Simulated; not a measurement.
# CaZnIn in the AlB2 type: lattice stability ahead of a resistivity run

Question: is the lattice of CaZnIn in the AlB2 type stable, and if so, what are its coupling constant and resistivity?

Main program and level: unnamed code; DFT LDA, scalar-relativistic, plane waves, PAW; PAW set soft_1.

The structure was built from a prototype and need not be the compound's stable phase.

### 1. Set-up

Symmetry: P-6m2, No. 187, hexagonal system. The conventional cell has a = 4.532 Å, b = 4.532 Å, c = 4.759 Å, α = 90.00°, β = 90.00°, γ = 120.00°. Nearest to Ca lie 6 In at 3.54 Å and 6 Zn at 3.54 Å. Nearest to In lie 3 Zn at 2.62 Å and 6 Ca at 3.54 Å. Nearest to Zn lie 3 In at 2.62 Å and 6 Ca at 3.54 Å. Farther neighbours are not listed.

### 2. Relaxation

The structure is brought to rest under this functional.

input.yaml reads:

```yaml
crystal:
  lattice:
    - [4.53233, 0.0, 0.0]
    - [-2.26617, 3.92511, 0.0]
    - [0.0, 0.0, 4.75895]
  atoms:
    - { symbol: Ca, position: [0.0, 0.0, 0.0] }
    - { symbol: In, position: [0.33333333, 0.66666667, 0.5] }
    - { symbol: Zn, position: [0.66666667, 0.33333333, 0.5] }
kpoints:
  mp_grid: { grid: [9, 9, 6] }
hamiltonian:
  xc: lda
  pseudopotentials: { kind: paw, paw: { folder: soft_1 }, xc_functional: pbe }
scf:
  occupations: { method: gaussian, width: 0.1 }
output:
  forces: true
  stress: true
  eigenvalues: true
relax:
  adjacent_minimum: "off"
  f_tol: 0.005
  max_steps: 80
  cell: { stress_tol: 0.05 }
```

Started as:

```sh
> dft run input.yaml --threads 4 --pin off --max-ram 12288MiB --backend cpu --events-out ev --progress --plain --runs-dir out
```

Numbers of over 12 decimals in the logs are rounded to 6 here.

What it wrote:

```text
Engine: dft, aarch64-unknown-linux-gnu
Pseudopotentials: kind: paw
Pseudopotential: Ca, paw, valence charge 10, recommended cutoff 420 eV (normal), soft_1/Ca.paw
Pseudopotential: In, paw, valence charge 13, recommended cutoff 420 eV (normal), soft_1/In.paw
Pseudopotential: Zn, paw, valence charge 12, recommended cutoff 420 eV (normal), soft_1/Zn.paw
Functional definition: SPW92
  exchange = slater_x
  correlation = pw_c
Crystal: 3 atoms, lattice volume = 84.661 Å³
Basis set: ecut = 420 eV, 1641 PW (Γ)
Bands: 22, of which v1, the nominal top of the filled ones, is band 18 counted from 1 (17 counted from 0)
Symmetry: 12 space group operations
Space group: P-6m2 (ITA 187), of the structure as read, at distance tolerance 4.4e-5 Å
k-points: 48 of 486 (time reversal used)
Non-local potential: Ca, projectors of the file, l = 0: 3, l = 1: 2, l = 2: 2
Non-local potential: In, projectors of the file, l = 0: 2, l = 1: 2, l = 2: 2, l = 3: 1
Non-local potential: Zn, projectors of the file, l = 0: 2, l = 1: 2, l = 2: 3, l = 3: 1
PAW form: soft (Blöchl's): semilocal exchange-correlation on the pseudo side does not see the compensation charge
PAW frozen core: Ca, regenerated for the run's functional, and the local potential with it (the file was generated under x = pbe(κ = 0.804, μ = 0.219515), c = pbe(β = 0.066725))
PAW frozen core: In, regenerated for the run's functional, and the local potential with it (the file was generated under x = pbe(κ = 0.804, μ = 0.219515), c = pbe(β = 0.066725))
PAW frozen core: Zn, regenerated for the run's functional, and the local potential with it (the file was generated under x = pbe(κ = 0.804, μ = 0.219515), c = pbe(β = 0.066725))
PAW one-centre angular grid: Ca, 110 points (default); XC on 64 Gauss nodes
PAW one-centre angular grid: In, 590 points (default); XC on 64 Gauss nodes
PAW one-centre angular grid: Zn, 590 points (default); XC on 64 Gauss nodes
Initial density: superposition of atomic densities (chi_scale 0.1, normalization cell, long waves kept (reshape's long-wave potential 0.00 eV rms))
Initial wavefunctions: pseudopotential atomic-orbital guess
Functional: x = slater, c = lda
SCF iter   1: F=—  HF=-10477.673303 eV  |F-HF|=—  |Δ(HF+E_count)|=         —  Δρ=5.34e-2  dr2=3.09e0  ethr=3.10e-3  ⟨swp⟩=7.3  Hψ=5786  notcnv=0
preconditioner: auto → Kerker (q_TF=auto, 2.355 Å⁻¹)  [metal: Δε(μ)=0.036 eV  Ē_g=8.872 eV  σ=0.100 eV  W_gap=0.20  n_scr=20 (ndim 8)  ℏωp=21.0 eV  f_vac=0.000  D(μ)=2.87/eV (n_scr^D=20)]
SCF iter   2: F=—  HF=-10476.929810 eV  |F-HF|=—  |Δ(HF+E_count)|=   7.43e-1  Δρ=2.16e-2  dr2=3.71e-1  ethr=3.10e-3  ⟨swp⟩=3.0  Hψ=2401  notcnv=0  defer=9
SCF iter   3: F=—  HF=-10476.810737 eV  |F-HF|=—  |Δ(HF+E_count)|=   1.19e-1  Δρ=1.18e-2  dr2=1.76e-1  ethr=1.06e-3  ⟨swp⟩=2.1  Hψ=2055  notcnv=0  defer=12
SCF iter   4: F=—  HF=-10476.768977 eV  |F-HF|=—  |Δ(HF+E_count)|=   4.18e-2  Δρ=5.30e-3  dr2=1.75e-2  ethr=5.03e-4  ⟨swp⟩=2.6  Hψ=1758  notcnv=0  defer=10
SCF iter   5: F=—  HF=-10476.769552 eV  |F-HF|=—  |Δ(HF+E_count)|=   5.75e-4  Δρ=2.44e-3  dr2=4.09e-3  ethr=4.99e-5  ⟨swp⟩=2.0  Hψ=1897  notcnv=0  defer=11
SCF iter   6: F=—  HF=-10476.768485 eV  |F-HF|=—  |Δ(HF+E_count)|=   1.07e-3  Δρ=6.08e-4  dr2=2.82e-4  ethr=1.17e-5  ⟨swp⟩=2.0  Hψ=1435  notcnv=0  defer=9
SCF iter   7: F=—  HF=-10476.768475 eV  |F-HF|=—  |Δ(HF+E_count)|=   1.03e-5  Δρ=1.52e-4  dr2=3.81e-5  ethr=8.07e-7  ⟨swp⟩=2.0  Hψ=1437  notcnv=0  defer=9
SCF iter   8: F=—  HF=-10476.768468 eV  |F-HF|=—  |Δ(HF+E_count)|=   6.53e-6  Δρ=5.23e-5  dr2=3.41e-6  ethr=1.09e-7  ⟨swp⟩=2.0  Hψ=1141  notcnv=0  defer=9
SCF iter   9: F=—  HF=-10476.768468 eV  |F-HF|=—  |Δ(HF+E_count)|=   5.00e-7  Δρ=1.10e-5  dr2=1.68e-7  ethr=9.76e-9  ⟨swp⟩=3.0  Hψ=1775  notcnv=0  defer=9
SCF iter  10: F=-10476.768468 eV  HF=-10476.768468 eV  |F-HF|=5.24e-9  |Δ(HF+E_count)|=   4.06e-8  Δρ=4.14e-6  dr2=2.27e-8  ethr=2.86e-10  ⟨swp⟩=6.8  Hψ=5227  notcnv=0
SCF 1 converged in 10 iterations: F = -10476.768468 eV  dr2 = 2.27e-8
  greatest PAW one-centre occupation: 0.996 electrons in one spin orbital (limit 2), on the Ca atom at site 0 (counted from 0), in its partial waves of l = 0
relax step   1: F+E_penalty+E_count = -10476.76846758 eV  Δ(F+E_penalty+E_count) = +0.000e0 eV  max|allowed force component| = 1.604e-16 eV/Å  Δτ_max = 0.0000 Å  P = -4.801 GPa  Ω = 84.661 Å³  (10 SCF iters, dr2 threshold 1.00e-7 eV, accepted)
Crystal: 3 atoms, lattice volume = 78.205 Å³
Basis set: ecut = 420 eV, 1509 PW (Γ)
Initial density: handed on by an earlier stage of this run
Initial wavefunctions: those handed on with the density
iter 1 solved again at ethr=9.15e-5 eV; its pass at ethr=3.10e-3 eV (dr2=3.20e-2 eV) is discarded
SCF iter   1: F=—  HF=-10476.989502 eV  |F-HF|=—  |Δ(HF+E_count)|=         —  Δρ=5.21e-3  dr2=3.36e-2  ethr=9.15e-5  ⟨swp⟩=1.8  Hψ=6683  notcnv=0
preconditioner: auto → Kerker (q_TF=auto, 2.386 Å⁻¹)  [metal: Δε(μ)=0.028 eV  Ē_g=13.508 eV  σ=0.100 eV  W_gap=0.15  n_scr=20 (ndim 8)  ℏωp=24.1 eV  f_vac=0.000  D(μ)=1.21/eV (n_scr^D=8)]
SCF iter   2: F=—  HF=-10476.981716 eV  |F-HF|=—  |Δ(HF+E_count)|=   7.79e-3  Δρ=2.35e-3  dr2=8.48e-3  ethr=9.15e-5  ⟨swp⟩=2.0  Hψ=1630  notcnv=0
SCF iter   3: F=—  HF=-10476.979381 eV  |F-HF|=—  |Δ(HF+E_count)|=   2.33e-3  Δρ=1.54e-3  dr2=3.83e-3  ethr=2.42e-5  ⟨swp⟩=2.0  Hψ=1567  notcnv=0  defer=1
SCF iter   4: F=—  HF=-10476.978150 eV  |F-HF|=—  |Δ(HF+E_count)|=   1.23e-3  Δρ=7.23e-4  dr2=3.08e-4  ethr=1.10e-5  ⟨swp⟩=2.0  Hψ=1474  notcnv=0  defer=2
SCF iter   5: F=—  HF=-10476.978087 eV  |F-HF|=—  |Δ(HF+E_count)|=   6.35e-5  Δρ=1.77e-4  dr2=2.44e-5  ethr=8.79e-7  ⟨swp⟩=2.2  Hψ=1586  notcnv=0  defer=2
SCF iter   6: F=—  HF=-10476.978086 eV  |F-HF|=—  |Δ(HF+E_count)|=   1.32e-6  Δρ=7.83e-5  dr2=2.93e-6  ethr=6.97e-8  ⟨swp⟩=2.0  Hψ=1377  notcnv=0  defer=2
SCF iter   7: F=—  HF=-10476.978087 eV  |F-HF|=—  |Δ(HF+E_count)|=   1.06e-6  Δρ=2.55e-5  dr2=5.46e-7  ethr=8.37e-9  ⟨swp⟩=2.1  Hψ=1473  notcnv=0  defer=2
SCF iter   8: F=-10476.978087 eV  HF=-10476.978087 eV  |F-HF|=4.72e-9  |Δ(HF+E_count)|=   1.18e-7  Δρ=7.06e-6  dr2=4.33e-8  ethr=8.57e-10  ⟨swp⟩=6.8  Hψ=4767  notcnv=0
SCF 2 converged in 8 iterations: F = -10476.978087 eV  dr2 = 4.33e-8
relax step   2: F+E_penalty+E_count = -10476.97808655 eV  Δ(F+E_penalty+E_count) = -2.096e-1 eV  max|allowed force component| = 6.091e-17 eV/Å  Δτ_max = 0.0000 Å  P = -2.834 GPa  Ω = 78.205 Å³  energy of the carried Pulay correction = +6.619e-4 eV  (8 SCF iters, dr2 threshold 3.00e-7 eV, accepted)
Crystal: 3 atoms, lattice volume = 73.594 Å³
Basis set: ecut = 420 eV, 1461 PW (Γ)
[...]
SCF iter   4: F=—  HF=-10477.112118 eV  |F-HF|=—  |Δ(HF+E_count)|=   8.55e-4  Δρ=6.38e-4  dr2=2.05e-4  ethr=7.31e-6  ⟨swp⟩=2.0  Hψ=1462  notcnv=0
SCF iter   5: F=—  HF=-10477.112083 eV  |F-HF|=—  |Δ(HF+E_count)|=   3.48e-5  Δρ=1.56e-4  dr2=1.65e-5  ethr=5.86e-7  ⟨swp⟩=2.2  Hψ=2169  notcnv=0
SCF iter   6: F=—  HF=-10477.112080 eV  |F-HF|=—  |Δ(HF+E_count)|=   3.55e-6  Δρ=6.55e-5  dr2=2.03e-6  ethr=4.71e-8  ⟨swp⟩=2.0  Hψ=1352  notcnv=0
SCF iter   7: F=-10477.112080 eV  HF=-10477.112080 eV  |F-HF|=1.34e-7  |Δ(HF+E_count)|=   6.04e-7  Δρ=1.78e-5  dr2=2.70e-7  ethr=8.57e-10  ⟨swp⟩=6.4  Hψ=5983  notcnv=0
SCF 3 converged in 7 iterations: F = -10477.112080 eV  dr2 = 2.70e-7
relax step   3: F+E_penalty+E_count = -10477.11208010 eV  Δ(F+E_penalty+E_count) = -1.340e-1 eV  max|allowed force component| = 2.352e-17 eV/Å  Δτ_max = 0.0000 Å  P = -1.180 GPa  Ω = 73.594 Å³  energy of the carried Pulay correction = +1.162e-3 eV  (7 SCF iters, dr2 threshold 3.00e-7 eV, accepted)
[...]
relax step   4: F+E_penalty+E_count = -10477.21378660 eV  Δ(F+E_penalty+E_count) = -1.017e-1 eV  max|allowed force component| = 9.849e-17 eV/Å  Δτ_max = 0.0000 Å  P = -0.068 GPa  Ω = 70.249 Å³  energy of the carried Pulay correction = +1.539e-3 eV  (7 SCF iters, dr2 threshold 3.00e-7 eV, accepted)
[...]
relax step   5: F+E_penalty+E_count = -10477.31265593 eV  Δ(F+E_penalty+E_count) = -9.887e-2 eV  max|allowed force component| = 3.893e-17 eV/Å  Δτ_max = 0.0000 Å  P = +0.230 GPa  Ω = 67.940 Å³  energy of the carried Pulay correction = +1.803e-3 eV  (7 SCF iters, dr2 threshold 3.00e-7 eV, accepted)
[...]
relax step   6: F+E_penalty+E_count = -10477.40992655 eV  Δ(F+E_penalty+E_count) = -9.727e-2 eV  max|allowed force component| = 1.349e-16 eV/Å  Δτ_max = 0.0000 Å  P = +0.515 GPa  Ω = 65.633 Å³  energy of the carried Pulay correction = +2.075e-3 eV  (7 SCF iters, dr2 threshold 3.00e-7 eV, accepted)
[...]
relax step   7: F+E_penalty+E_count = -10477.39678347 eV  Δ(F+E_penalty+E_count) = +1.314e-2 eV  max|allowed force component| = 3.778e-17 eV/Å  Δτ_max = 0.0000 Å  P = +0.903 GPa  Ω = 63.621 Å³  energy of the carried Pulay correction = +2.316e-3 eV  (8 SCF iters, dr2 threshold 3.00e-7 eV, rejected (line search))
[...]
relax step   8: F+E_penalty+E_count = -10477.42665836 eV  Δ(F+E_penalty+E_count) = -1.673e-2 eV  max|allowed force component| = 7.517e-17 eV/Å  Δτ_max = 0.0000 Å  P = +0.068 GPa  Ω = 65.250 Å³  energy of the carried Pulay correction = +2.114e-3 eV  (10 SCF iters, accepted)
[...]
relax step   9: F+E_penalty+E_count = -10477.42698874 eV  Δ(F+E_penalty+E_count) = -3.304e-4 eV  max|allowed force component| = 1.357e-16 eV/Å  Δτ_max = 0.0000 Å  P = +0.002 GPa  Ω = 65.433 Å³  energy of the carried Pulay correction = +2.092e-3 eV  (5 SCF iters, dr2 threshold 3.00e-7 eV, accepted)
Initial wavefunctions: pseudopotential atomic-orbital guess (no wavefunctions were taken with the density)
iter 1 solved again at ethr=1.39e-7 eV; its pass at ethr=3.10e-3 eV (dr2=4.85e-5 eV) is discarded
SCF iter   1: F=—  HF=-10477.425905 eV  |F-HF|=—  |Δ(HF+E_count)|=         —  Δρ=2.27e-4  dr2=2.15e-6  ethr=1.39e-7  ⟨swp⟩=3.0  Hψ=8519  notcnv=0
preconditioner: auto → Kerker (q_TF=auto, 2.458 Å⁻¹)  [metal: Δε(μ)=0.078 eV  Ē_g=13.876 eV  σ=0.100 eV  W_gap=0.37  n_scr=20 (ndim 8)  ℏωp=26.4 eV  f_vac=0.000  D(μ)=0.71/eV (n_scr^D=0)]
SCF iter   2: F=—  HF=-10477.425918 eV  |F-HF|=—  |Δ(HF+E_count)|=   1.33e-5  Δρ=1.36e-4  dr2=2.18e-6  ethr=6.14e-9  ⟨swp⟩=2.0  Hψ=1355  notcnv=0
SCF iter   3: F=—  HF=-10477.425922 eV  |F-HF|=—  |Δ(HF+E_count)|=   3.67e-6  Δρ=3.73e-5  dr2=6.28e-8  ethr=6.14e-9  ⟨swp⟩=2.0  Hψ=1318  notcnv=0
SCF iter   4: F=—  HF=-10477.425922 eV  |F-HF|=—  |Δ(HF+E_count)|=   2.24e-7  Δρ=5.38e-6  dr2=3.76e-9  ethr=1.80e-10  ⟨swp⟩=2.0  Hψ=1894  notcnv=0
SCF iter   5: F=—  HF=-10477.425922 eV  |F-HF|=—  |Δ(HF+E_count)|=   1.99e-8  Δρ=2.48e-6  dr2=1.49e-9  ethr=1.07e-11  ⟨swp⟩=2.0  Hψ=1462  notcnv=0
SCF iter   6: F=—  HF=-10477.425922 eV  |F-HF|=—  |Δ(HF+E_count)|=  3.57e-10  Δρ=2.43e-7  dr2=4.23e-11  ethr=4.25e-12  ⟨swp⟩=2.0  Hψ=1351  notcnv=0
SCF iter   7: F=-10477.425922 eV  HF=-10477.425922 eV  |F-HF|=5.46e-12  |Δ(HF+E_count)|=  1.09e-11  Δρ=8.60e-8  dr2=7.28e-12  ethr=1.00e-12  ⟨swp⟩=5.5  Hψ=4441  notcnv=0
SCF 10 converged in 7 iterations: F = -10477.425922 eV  dr2 = 7.28e-12
relax step  10: F+E_penalty+E_count = -10477.42592230 eV  Δ(F+E_penalty+E_count) = +1.066e-3 eV  max|allowed force component| = 6.033e-17 eV/Å  Δτ_max = 0.0000 Å  P = -0.004 GPa  Ω = 65.433 Å³  stress off target by 3.03e-2 GPa  SCF on the basis re-selected at this cell (its energy is not comparable with the rows above)  (7 SCF iters)
basis re-selected at this cell: Δ(F+E_penalty+E_count) = +1.066e-3 eV, ΔP = -0.006 GPa vs the last step (what re-selecting the basis moved, of the pressure what is left beyond the Pulay correction that the steps carried, after the strain that the cell walked since its last selection, with what the two solves' SCF thresholds leave and, on support functions, any second-order correction that the steps lacked; it is no measure of the basis error at this ecutwfc). The dense FFT grid was sized anew with the basis: this SCF ran on 32×32×24 points, the steps before it on 32×32×32, so part of this shift can come from that change (see relax.cell in the input reference). [rest of the remark cut]
SCF converged after 7 iterations
Free energy (F): -10477.425922 eV
Harris-Foulkes:  -10477.425922 eV  (|F-HF|=5.46e-12)
Internal energy: -10477.422359 eV  (E = F + TS)
E sigma→0 (E₀):  -10477.424141 eV
Entropy (-TS):   -0.003563 eV (-1.188 meV/atom)
Fermi energy:    9.679022 eV
--- Per-component energies (eV) ---
  E_band       = -109.229794
  E_kinetic    = 625.413010
  E_local      = -3629.258665  (includes V_loc(G=0)·N_el)
  E_nonlocal   = 1240.460571
  E_hartree    = 1363.262169
  E_xc         = -348.627948
  E_vxc        = -303.420904  (∫ρ·V_xc dr)
  E_paw        = -6713.817074  (= ΣΔE_a)
  E_vpaw       = -768.947950  (= ΣTr[D̂ρ^β])
  E_aug_tail   = -0.000173  (compensation charges beyond the density's cutoff)
  E_ewald      = -3016.979094
  E_core_change = 2.124844  (= ΣΔE_core)
  E_smearing   = -0.003563  (= −TS)
  E_closure    = 0.000000  (closes the sum)
  Σ components = -10477.425922   (vs F -10477.425922, Δ=0.00e0)
--- Forces (eV/Å), atoms counted from 1 ---
  atom   1  Ca     0.00000000    -0.00000000     0.00000000
  atom   2  In     0.00000000    -0.00000000     0.00000000
  atom   3  Zn     0.00000000     0.00000000     0.00000000
  max |Σ_I F_I| component: 4.11e-17 eV/Å
--- Stress (GPa, compression-positive) ---
        0.008568      -0.000000       0.000000
        0.000000       0.008568       0.000000
        0.000000       0.000000      -0.030278
  P = ⅓ Tr σ = -0.0044 GPa (-0.044 kbar)
--- Band table (eV; the first three rows and the last of 48) ---
  k-point 0: bands = [... 14 lower, 2.5217, 9.1789, 9.1789, 10.5158, 10.9795, 13.1939, 13.1939, 13.3940]
  k-point 1: bands = [... 14 lower, 2.5134, 9.5375, 9.5375, 10.1892, 10.8219, 12.2745, 12.2745, 12.6447]
  k-point 2: bands = [... 14 lower, 2.9906, 7.7083, 10.5415, 10.5415, 11.4770, 11.4770, 11.7227, 13.8942]
  k-point 47: bands = [... 14 lower, 5.1797, 5.8507, 8.4090, 8.4915, 9.2308, 12.5622, 13.8718, 13.9127]
--- Relaxed structure (9 steps of the walk, 8 accepted, 1 SCFs on fresh bases) ---
  F+E_penalty+E_count = -10477.42592230 eV   max|allowed force component| = 6.033e-17 eV/Å   (the final SCF, on the basis selected at the relaxed cell)
  cell:  # Å, volume = 65.4334 Å³
    - [4.634858, 2.9520551990138565e-6, 0.0]
    - [-2.317432, 4.013904, 0.0]
    - [0.0, 0.0, 3.517193]
  atoms:
    - { symbol: Ca, position: [0, 0, 0.0] }
    - { symbol: In, position: [0.333333, 0.666667, 0.500000] }
    - { symbol: Zn, position: [0.666667, 0.333333, 0.500000] }
```

Run time: 28 s. Hardware: 4 threads of Arm Neoverse V2, shared host; peak memory 0.48 GiB; 1.8 min of CPU time.

Step by step:

```
step  energy less that of the first step (eV)  largest force component (eV/Å)  pressure (GPa)  volume (Å³)
   1                                   0.0000                          0.0000           -4.80        84.66
   2                                  -0.2096                          0.0000           -2.83        78.21
   3                                  -0.3436                          0.0000           -1.18        73.59
   4                                  -0.4453                          0.0000           -0.07        70.25
   5                                  -0.5442                          0.0000            0.23        67.94
   6                                  -0.6415                          0.0000            0.51        65.63
   7                                  -0.6283                          0.0000            0.90        63.62
   8                                  -0.6582                          0.0000            0.07        65.25
   9                                  -0.6585                          0.0000            0.00        65.43
 10*                                  -0.6575                          0.0000            0.00        65.43
```

Relaxation steps marked * repeat the geometry before them on a plane-wave basis chosen anew for their cell, so energy and pressure can jump there. Relaxation step 7 was tried and not accepted.

The run keeps the 12 symmetry operations that it works with, so distortions that break them were not tested.

```
     cell as run  before  after   change
           a (Å)   4.532  4.635   +2.3 %
           b (Å)   4.532  4.635   +2.3 %
           c (Å)   4.759  3.517  -26.1 %
volume (Å³/atom)   28.22  21.81  -22.7 %
```

The relaxed structure:

```
Ca In Zn
1.0
     4.63486    0.00000    0.00000
    -2.31743    4.01390    0.00000
     0.00000    0.00000    3.51719
Ca In Zn
1 1 1
Direct
  0.00000 0.00000 0.00000
  0.33333 0.66667 0.50000
  0.66667 0.33333 0.50000
```

This step gave:

| Quantity | Value |
| --- | --- |
| pressure | -0.004381 GPa |
| volume per atom | 21.81 Å³/atom |
| metallic on mesh | yes |
| gap on the k-mesh | 0 eV |

The largest force is now zero by symmetry and the largest stress component 0.030 GPa.

### 3. Relaxation

The relaxation is repeated from the new cell as a check.

input.yaml, the sections that differ from step 2:

```yaml
crystal:
  lattice:
    - [4.6348582759, 2.9521e-06, 0.0]
    - [-2.3174316945, 4.0139035338, 0.0]
    - [0.0, 0.0, 3.5171933779]
  atoms:
    - { symbol: Ca, position: [0.0, 0.0, 0.0] }
    - { symbol: In, position: [0.3333333333, 0.6666666667, 0.5] }
    - { symbol: Zn, position: [0.6666666667, 0.3333333333, 0.5] }
kpoints:
  mp_grid: { grid: [9, 9, 8] }
# hamiltonian, scf, output, relax: as in step 2
```

What it wrote:

```text
[the first part of the log is left out]
  E_paw        = -6713.763864  (= ΣΔE_a)
  E_vpaw       = -768.867060  (= ΣTr[D̂ρ^β])
  E_aug_tail   = -0.000172  (compensation charges beyond the density's cutoff)
  E_ewald      = -3008.788032
  E_core_change = 2.124844  (= ΣΔE_core)
  E_smearing   = -0.007358  (= −TS)
  E_closure    = 0.000000  (closes the sum)
  Σ components = -10477.372326   (vs F -10477.372326, Δ=0.00e0)
[...]
--- Stress (GPa, compression-positive) ---
        0.018710      -0.000000       0.000000
       -0.000000       0.018710       0.000000
        0.000000       0.000000       0.004015
  P = ⅓ Tr σ = 0.0138 GPa (0.138 kbar)
--- Band table (eV; the first three rows and the last of 60) ---
[...]
--- Relaxed structure (3 steps of the walk, 3 accepted, 1 SCFs on fresh bases) ---
[...]
cell:  # Å, volume = 65.7928 Å³
    - [4.625566, 2.9461565330906643e-6, 0.0]
    - [-2.312786, 4.005856, 0.0]
    - [0.0, 0.0, 3.550734]
  atoms:
    - { symbol: Ca, position: [0, 0, 0.0] }
    - { symbol: In, position: [0.333333, 0.666667, 0.5] }
    - { symbol: Zn, position: [0.666667, 0.333333, 0.5] }
```

It took 9.9 s on 4 threads; peak memory 0.45 GiB; 38 s of CPU time.

Step by step:

```
step  energy less that of the first step (eV)  largest force component (eV/Å)  pressure (GPa)  volume (Å³)
   1                                   0.0000                          0.0000            0.13        65.43
   2                                  -0.0010                          0.0000           -0.02        65.79
   3                                  -0.0010                          0.0000            0.01        65.79
   4                                  -0.0011                          0.0000            0.01        65.79
```

The log counts 1 steps on a newly chosen plane-wave basis, not all of them marked here; energy and pressure can jump at such steps.

```
conventional cell, symmetrised  before  after  change
                         a (Å)   4.635  4.626  -0.2 %
                         b (Å)   4.635  4.626  -0.2 %
                         c (Å)   3.517  3.551  +1.0 %
              volume (Å³/atom)   21.81  21.93  +0.5 %
```

Final coordinates:

```
Ca In Zn
1.0
     4.62557    0.00000    0.00000
    -2.31279    4.00586    0.00000
     0.00000    0.00000    3.55073
Ca In Zn
1 1 1
Direct
  0.00000 0.00000 0.00000
  0.33333 0.66667 0.50000
  0.66667 0.33333 0.50000
```

This step gave:

* pressure: 0.01381 GPa
* volume per atom: 21.93 Å³/atom

The largest force is now zero by symmetry and the largest stress component 0.019 GPa.

[end of part 1 of 3]

[Logs are printed without paths, hosts, clocks, repeated set-up lines and the standing remarks that a program may print on its own settings, such as how far it seeks lower states.]

[Hosts, paths, dates, database ids (printed as entryN), source tags and the programs' standing remarks are cut or masked in the printed files.]
